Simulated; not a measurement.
Computed results, one entry a study.

```json
{"subject": "A hypothetical structure for LuSc3", "lattice_ang": [[4.6856, -0.0, 0.0], [-0.0, 4.6856, 0.0], [0.0, 0.0, 4.6856]], "atoms": [["Lu", 0.0, 1.0, 1.0], ["Sc", 0.5, 0.0, 0.5], ["Sc", 0.5, 0.5, 0.0], ["Sc", 0.0, 0.5, 0.5]], "method": "DFT, PBE, plane-wave PAW, files of the set soft_1, scalar-relativistic, no spin, cell and ions relaxed at zero pressure; PAW set soft_1 (and 1 further level or step)", "program": "unnamed code", "settings_of_one_run": "cutoff 420 eV, 6×6×6 k-mesh, Fermi-Dirac occupations, smearing width 0.05 eV, PAW set soft 1", "cost": "2 runs, 9.1 s in all on 4 threads of Arm Neoverse V2, shared host (the runs of this entry)", "notes": "Bands cross the Fermi level, so it is a metal or semimetal at this level. Spin-orbit coupling is left out, which can matter for elements this heavy.", "results": {"space_group_relaxed": "Pm-3m", "conventional_cell": "a = 4.686, b = 4.686, c = 4.686 Å; α = 90.0°, β = 90.0°, γ = 90.0°", "volume_per_atom": "25.72 Å³ (guess 22.68)"}}
```

[Logs are printed without paths, hosts, clocks, repeated set-up lines and the standing remarks that a program may print on its own settings, such as how far it seeks lower states.]

[Hosts, paths, dates, database ids (printed as entryN), source tags and the programs' standing remarks are cut or masked in the printed files.]
